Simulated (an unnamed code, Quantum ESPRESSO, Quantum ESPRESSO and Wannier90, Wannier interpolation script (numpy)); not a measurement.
# Berry curvature and Hall response of free-standing triangular Ni monolayer, spacing 2.778 A

Wanted: a Wannier model of free-standing triangular Ni monolayer, spacing 2.778 A with spin–orbit coupling, checked against the run, and its Hall response.

Method: PBE, plane waves, spinors with spin–orbit coupling; Wannier interpolation, in Quantum ESPRESSO and Wannier90.

## Step 1: Starting point

The cell holds 1 atom: 1 Ni. Its edges and angles: a = 2.778 Å, b = 2.778 Å, c = 14.000 Å, α = 90.0°, β = 90.0°, γ = 120.0°. model lattice. Vacuum lies along c.

 

## Step 2: SCF on spinors

Without spin–orbit coupling the anomalous Hall conductivity of a collinear magnet vanishes, so the run uses two-component states. It also sets the energy scale for the windows of the Wannier step. With the coupling on, the direction of the moments lowers the symmetry and decides which components may be finite.

Starting order: parallel moments, majority spin along (0.00, 0.00, 1.00).

scf.in reads:

```
&control
  calculation = 'scf', prefix = 'w', outdir = './tmp', pseudo_dir = './pseudo'
/
&system
  ibrav = 0, nat = 1, ntyp = 1
  ecutwfc = 83
  occupations = 'smearing', smearing = 'fd', degauss = 0.003675
  nbnd = 29
  noncolin = .true., lspinorb = .true.
  starting_magnetization(1) = 0.083, angle1(1) = 0.0000, angle2(1) = 0.0000
/
&electrons
  conv_thr = 1e-09, mixing_beta = 0.4, mixing_mode = 'plain', electron_maxstep = 100
/
CELL_PARAMETERS angstrom
 2.77800000 0.00000000 0.00000000
 -1.38900000 2.40581900 0.00000000
 0.00000000 0.00000000 14.00000000
ATOMIC_SPECIES
 Ni 1.0 Ni.upf
ATOMIC_POSITIONS crystal
 Ni 0.00000000 0.00000000 0.50000000
K_POINTS automatic
 9 9 1 0 0 0
```

Started as:

```sh
$ OMP_NUM_THREADS=1 mpirun -n 2 pw.x -nk 2 -in scf.in > scf.out
```

What it wrote:

```text
[excerpt: banner, timings and solver notes left out]
Program PWSCF v.7.5 starts
     bravais-lattice index     =            0
     lattice parameter (alat)  =       5.2497  a.u.
     unit-cell volume          =     631.4222 (a.u.)^3
     number of atoms/cell      =            1
     number of atomic types    =            1
     number of electrons       =        18.00
     number of Kohn-Sham states=           29
     kinetic-energy cutoff     =      83.0000  Ry
     charge density cutoff     =     332.0000  Ry
     scf convergence threshold =      1.0E-09
     mixing beta               =       0.4000
     number of iterations used =            8  plain     mixing
     Exchange-correlation= PBE
                           (   1   4   3   4   0   0   0)
     Noncollinear calculation with spin-orbit
     celldm(1)=   5.249659  celldm(2)=   0.000000  celldm(3)=   0.000000
     celldm(4)=   0.000000  celldm(5)=   0.000000  celldm(6)=   0.000000
     crystal axes: (cart. coord. in units of alat)
               a(1) = (   1.000000   0.000000   0.000000 )
               a(2) = (  -0.500000   0.866026   0.000000 )
               a(3) = (   0.000000   0.000000   5.039597 )
     reciprocal axes: (cart. coord. in units 2 pi/alat)
               b(1) = (  1.000000  0.577350 -0.000000 )
               b(2) = (  0.000000  1.154700  0.000000 )
               b(3) = (  0.000000 -0.000000  0.198429 )
     PseudoPot. # 1 for Ni read from file:
     ./pseudo/Ni.upf
     Pseudo is Norm-conserving + core correction, Zval = 18.0
     Generated using ONCVPSP code by D. R. Hamann
     atomic species   valence    mass     pseudopotential
     Ni               18.00     1.00000     Ni( 1.00)
     24 Sym. Ops., with inversion, found
   Cartesian axes
     site n.     atom                  positions (alat units)
         1        Ni     tau(   1) = (   0.0000000   0.0000000   2.5197984  )
     number of k points=    12  Fermi-Dirac smearing, width (Ry)=  0.0037
                       cart. coord. in units 2pi/alat
        k(    1) = (   0.0000000   0.0000000   0.0000000), wk =   0.0123457
        k(    2) = (   0.0000000   0.1283000   0.0000000), wk =   0.0740741
        k(    3) = (   0.0000000   0.2566001   0.0000000), wk =   0.0740741
        k(    4) = (   0.0000000   0.3849001   0.0000000), wk =   0.0740741
        k(    5) = (   0.0000000   0.5132001   0.0000000), wk =   0.0740741
        k(    6) = (   0.1111111   0.1924501   0.0000000), wk =   0.0740741
        k(    7) = (   0.1111111   0.3207501   0.0000000), wk =   0.1481481
        k(    8) = (   0.1111111   0.4490501   0.0000000), wk =   0.1481481
[... cut ...]
          k = 0.1111 0.5774 0.0000 (  8070 PWs)   bands (ev):
  -105.3836-104.3628 -67.0605 -66.6286 -65.1696 -64.5592 -64.1172 -64.0663
    -4.8029  -4.3409  -4.0625  -3.6662  -3.2830  -3.2059  -3.0299  -2.5343
    -2.3273  -2.2885   0.3702   0.3759   2.2221   2.4734   5.5809   5.6232
     7.4760   7.4824   8.9017   8.9767   9.0913
          k = 0.2222 0.3849 0.0000 (  8046 PWs)   bands (ev):
  -105.3842-104.3634 -67.0576 -66.6273 -65.1657 -64.5572 -64.1172 -64.0622
    -4.3757  -4.2072  -4.0675  -3.7374  -3.5645  -3.4789  -3.2179  -2.9348
    -2.5743  -2.3407  -1.6100  -1.1683   3.5624   3.5809   6.0825   6.1409
     7.1310   7.1776   7.3774   7.4357   7.4690
          k = 0.2222 0.5132 0.0000 (  8043 PWs)   bands (ev):
  -105.3834-104.3626 -67.0612 -66.6289 -65.1706 -64.5595 -64.1172 -64.0675
    -4.4505  -4.2276  -3.8458  -3.7567  -3.6453  -3.1873  -2.9532  -2.9298
    -2.5209  -2.4838   0.6099   0.7855   3.7923   3.9186   5.6643   5.6737
     6.6216   6.6902   8.3836   8.4428   8.8392
          k = 0.3333 0.5774 0.0000 (  8046 PWs)   bands (ev):
  -105.3832-104.3623 -67.0625 -66.6295 -65.1725 -64.5602 -64.1172 -64.0695
    -4.1723  -4.1019  -4.0152  -4.0100  -3.3390  -3.2073  -3.1718  -2.7660
    -2.7193  -2.5210   3.1692   3.2144   3.2792   3.3083   3.7488   3.8901
     7.1924   7.2024   9.1326   9.1668   9.1771
     the Fermi energy is    -2.2703 ev
!    total energy              =    -335.39721872 Ry
     estimated scf accuracy    <          2.8E-10 Ry
     smearing contrib. (-TS)   =      -0.00207965 Ry
     internal energy E=F+TS    =    -335.39513908 Ry
     The total energy is F=E-TS. E is the sum of the following terms:
     one-electron contribution =    -814.90577610 Ry
     hartree contribution      =     406.09599949 Ry
     xc contribution           =     -42.64383450 Ry
     ewald contribution        =     116.05847204 Ry
     total magnetization       =     0.00     0.00     0.90 Bohr mag/cell
     absolute magnetization    =     1.09 Bohr mag/cell
     convergence has been achieved in  17 iterations
     XML data file, charge density, pseudopotentials, collected wavefunctions
     Called by init_run:
     Called by electrons:
     Called by c_bands:
     Called by *egterg:
     Called by h_psi:
                                        0.00s GPU  (     384 calls)
     General routines
     Parallel routines
=------------------------------------------------------------------------------=
   JOB DONE.
=------------------------------------------------------------------------------=
=------------------------------------------------------------------------------=
   JOB DONE.
=------------------------------------------------------------------------------=
```

The job ended after 70 s (2 MPI ranks of Arm Neoverse V1, shared host).

Numbers from this step:

```yaml
fermi_energy: -2.270 eV
magnetization: 0, 0, 0.9 μB
absolute_magnetization: 1.09 μB
```

Spin moment in the sphere by atom:

```tsv
atom	x (μB)	y (μB)	z (μB)	size
Ni1	0.000	0.000	0.983	0.983
```

The run ends ferromagnetic, in the typed pattern.

## Step 3: Reference path

A path that lies mostly off the mesh serves as the test of the interpolation.

bands.in reads:

```
&control
  calculation = 'bands', prefix = 'w', outdir = './tmp', pseudo_dir = './pseudo', verbosity = 'low'
/
&system
  ibrav = 0, nat = 1, ntyp = 1
  ecutwfc = 83
  occupations = 'smearing', smearing = 'fd', degauss = 0.003675
  nbnd = 29
  noncolin = .true., lspinorb = .true.
  starting_magnetization(1) = 0.083, angle1(1) = 0.0000, angle2(1) = 0.0000
/
&electrons
  conv_thr = 1e-09, mixing_beta = 0.4, mixing_mode = 'plain', electron_maxstep = 100, diago_full_acc = .true.
/
CELL_PARAMETERS angstrom
 2.77800000 0.00000000 0.00000000
 -1.38900000 2.40581900 0.00000000
 0.00000000 0.00000000 14.00000000
ATOMIC_SPECIES
 Ni 1.0 Ni.upf
ATOMIC_POSITIONS crystal
 Ni 0.00000000 0.00000000 0.50000000
K_POINTS crystal_b
4
 0.00000000 0.00000000 0.00000000 10
 0.49999997 0.00000004 0.00000000 10
 0.33333331 0.33333340 0.00000000 10
 0.00000000 0.00000000 0.00000000 10
```

Started as:

```sh
$ OMP_NUM_THREADS=1 mpirun -n 2 pw.x -nk 2 -in bands.in > bands.out
```

What it wrote:

```text
[excerpt: banner, timings and solver notes left out]
[banner, memory and clock lines left out]
     bravais-lattice index     =            0
     lattice parameter (alat)  =       5.2497  a.u.
     unit-cell volume          =     631.4222 (a.u.)^3
     number of atoms/cell      =            1
     number of atomic types    =            1
     number of electrons       =        18.00
     number of Kohn-Sham states=           29
     kinetic-energy cutoff     =      83.0000  Ry
     charge density cutoff     =     332.0000  Ry
     Exchange-correlation= PBE
[...]
-3.0551  -2.9137  -2.1351  -2.0054  -0.6947  -0.6368   2.4528   2.4995
     3.5427   3.6145   4.0112   4.0310   7.0014
          k = 0.0000 0.0000 0.0000 (  8087 PWs)   bands (ev):
  -105.3886-104.3679 -67.0384 -66.6188 -65.1393 -64.5452 -64.1176 -64.0345
    -6.6690  -6.6454  -4.0638  -3.8748  -3.5949  -3.5052  -3.4102  -3.0791
    -3.0718  -2.9219  -2.0625  -1.9704  -0.8660  -0.7631   2.3693   2.4154
     3.4514   3.5243   3.9292   3.9484   6.9100
     XML data file, pseudopotentials, collected wavefunctions
                                        0.00s GPU  (     865 calls)
                                        0.00s GPU  (     865 calls)
```

Wall time 78 s (2 MPI ranks).

## Step 4: Non-self-consistent run

This interface needs every point of a uniform mesh, without symmetry, and many empty states for the outer window.

nscf.in reads:

```
&control
  calculation = 'nscf', prefix = 'w', outdir = './tmp', pseudo_dir = './pseudo', verbosity = 'low'
/
&system
  ibrav = 0, nat = 1, ntyp = 1
  ecutwfc = 83
  occupations = 'smearing', smearing = 'fd', degauss = 0.003675
  nbnd = 89
  noncolin = .true., lspinorb = .true.
  starting_magnetization(1) = 0.083, angle1(1) = 0.0000, angle2(1) = 0.0000
  nosym = .true., noinv = .true.
/
&electrons
  conv_thr = 1e-09, mixing_beta = 0.4, mixing_mode = 'plain', electron_maxstep = 100, diago_full_acc = .true.
/
CELL_PARAMETERS angstrom
 2.77800000 0.00000000 0.00000000
 -1.38900000 2.40581900 0.00000000
 0.00000000 0.00000000 14.00000000
ATOMIC_SPECIES
 Ni 1.0 Ni.upf
ATOMIC_POSITIONS crystal
 Ni 0.00000000 0.00000000 0.50000000
K_POINTS crystal
36
 0.0000000000 0.0000000000 0.0000000000 0.02777778
 0.0000000000 0.1666666667 0.0000000000 0.02777778
 0.0000000000 0.3333333333 0.0000000000 0.02777778
 ... (the rest of the uniform mesh)
```

Started as:

```sh
$ OMP_NUM_THREADS=1 mpirun -n 2 pw.x -nk 2 -in nscf.in > nscf.out
```

What it wrote:

```text
[excerpt: banner, timings and solver notes left out]
[banner, memory and clock lines left out]
     bravais-lattice index     =            0
     lattice parameter (alat)  =       5.2497  a.u.
     unit-cell volume          =     631.4222 (a.u.)^3
     number of atoms/cell      =            1
     number of atomic types    =            1
     number of electrons       =        18.00
     number of Kohn-Sham states=           89
     kinetic-energy cutoff     =      83.0000  Ry
     charge density cutoff     =     332.0000  Ry
     Exchange-correlation= PBE
[...]
The potential is recalculated from file :
     ./tmp/w.save/charge-density
     Starting wfcs are   20 randomized atomic wfcs +   69 random wfcs
     Band Structure Calculation
MPI_ABORT was invoked on rank 1 in communicator MPI_COMM_WORLD
  Errorcode: 316
NOTE: invoking MPI_ABORT causes Open MPI to kill all MPI processes.
You may or may not see output from other processes, depending on
exactly when Open MPI kills them.
"abort". This may have caused other processes in the application to be
terminated by signals sent by prterun (as reported here).
"abort". This may have caused other processes in the application to be
terminated by signals sent by prterun (as reported here).
```

Elapsed: 20 s, on 2 MPI ranks.

The run ended with an error.

## Step 5: Results

- Hall conductivities: none obtained

No Hall value is taken from this chain: it ended before the sums over the zone.

[Logs and program files are shortened in this print: banners, set-up blocks, solver, clock and traceback lines can be left out without a mark of their own.]

[Logs are printed without paths, hosts, clocks, repeated set-up lines and the standing remarks that a program may print on its own settings, such as how far it seeks lower states.]

[Hosts, paths, dates, database ids (printed as entryN), source tags and the programs' standing remarks are cut or masked in the printed files.]

[Where a cell is said to come from a database of computed structures, the database is the Materials Project.]

[Lattice constants of own cells that a recipe calls measured were typed without a cited source.]
